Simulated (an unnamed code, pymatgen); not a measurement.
**An unknown phase: cell and symmetry from its lines**

The list is the powder pattern of one crystalline phase, taken with neutrons of λ = 2.52 Å. Its formula is TlHS.

The pattern is calculated, not measured: kinematic powder neutron diffraction, constant wavelength, bound coherent scattering lengths of natural elements, Lorentz factor 1/(sin² θ cos θ), nuclear scattering alone (pymatgen; no thermal factor). Listed are lines of intensity 1 or more between 10° and 95°.

2θ in degrees (relative intensity): 34.368 (63), 39.572 (100), 43.350 (30), 46.916 (23), 50.251 (28), 53.398 (76), 59.436 (52), 66.408 (14), 67.788 (15), 72.440 (12), 73.125 (16), 76.959 (35), 82.128 (32), 84.645 (23), 85.222 (20), 85.841 (64), 87.728 (26), 90.873 (19), 92.155 (40)

**Task.** Index the lines, give the cell and say what the absences tell of the space group.

A cell with orthorhombic axes accounts for every line: 1/d² = h²/a² + k²/b² + l²/c². Least squares over the listed lines gives 1/a² = 0.047224, 1/b² = 0.024953 and 1/c² = 0.013745 Å⁻².

| 2θ (°) | 1/d² obs | hkl | 1/d² calc |
| --- | --- | --- | --- |
| 34.368 | 0.05498 | 002 | 0.05498 |
| 39.572 | 0.07218 | 110 | 0.07218 |
| 43.350 | 0.08592 | 111 | 0.08592 |
| 46.916 | 0.09981 | 020 | 0.09981 |
| 50.251 | 0.11356 | 021 | 0.11356 |
| 53.398 | 0.12716 | 112 | 0.12716 |
| 59.436 | 0.15479 | 022 | 0.15479 |
| 66.408 | 0.18889 | 200 | 0.18889 |
| 67.788 | 0.19588 | 113 | 0.19588 |
| 72.440 | 0.21992 | 004 | 0.21992 |
| 73.125 | 0.22352 | 023 | 0.22352 |
| 76.959 | 0.24387 | 202 | 0.24388 |
| 82.128 | 0.27181 | 130 | 0.27180 |
| 84.645 | 0.28555 | 131 | 0.28555 |
| 85.222 | 0.28871 | 220 | 0.28871 |
| 85.841 | 0.29210 | 114 | 0.29210 |
| 87.728 | 0.30246 | 221 | 0.30245 |
| 90.873 | 0.31974 | 024 | 0.31974 |
| 92.155 | 0.32678 | 132 | 0.32679 |

Cell: a = 4.6017 Å, b = 6.3305 Å, c = 8.5295 Å; volume 248.5 Å³. The axes may be named in another order, which changes the symbols below.

All indices obey h+k=2n, so the lattice is C-centred (C). Further conditions: h0l: l=2n (conditions on zones mark glide planes, those on rows screw axes). Absences alone leave Cmc2_1, C2cm and Cmcm; intensities must choose among them.

In the model, 4 formula units of TlHS fill the cell, 20.7 Å³ a site, density 6.35 g/cm³.

Structure used (TlHS, Cmcm (no. 63)):

```
site  atom    x       y    z
  4b    Tl  1/2       0    0
  4c     S  1/2  0.6192  3/4
  4c     H  1/2  0.5967  1/4
```

A made-up structure: cell and coordinates come from a PBEsol relaxation of a made-up starting structure.

What the underlying runs cost (TlHS), all on 4 threads of AMD EPYC 7B13 (Zen 3), shared host:

| program | run | level | atoms | k-mesh | cutoff | wall time |
| --- | --- | --- | --- | --- | --- | --- |
| pymatgen | neutron powder pattern | – | – | – | – | 1.3 s |
| unnamed code | cell relaxation | PBEsol | 6 | 4×6×6 | 420 eV | 51 s |

[Logs are printed without paths, hosts, clocks, repeated set-up lines and the standing remarks that a program may print on its own settings, such as how far it seeks lower states.]

[A formula made up here can match a known compound.]
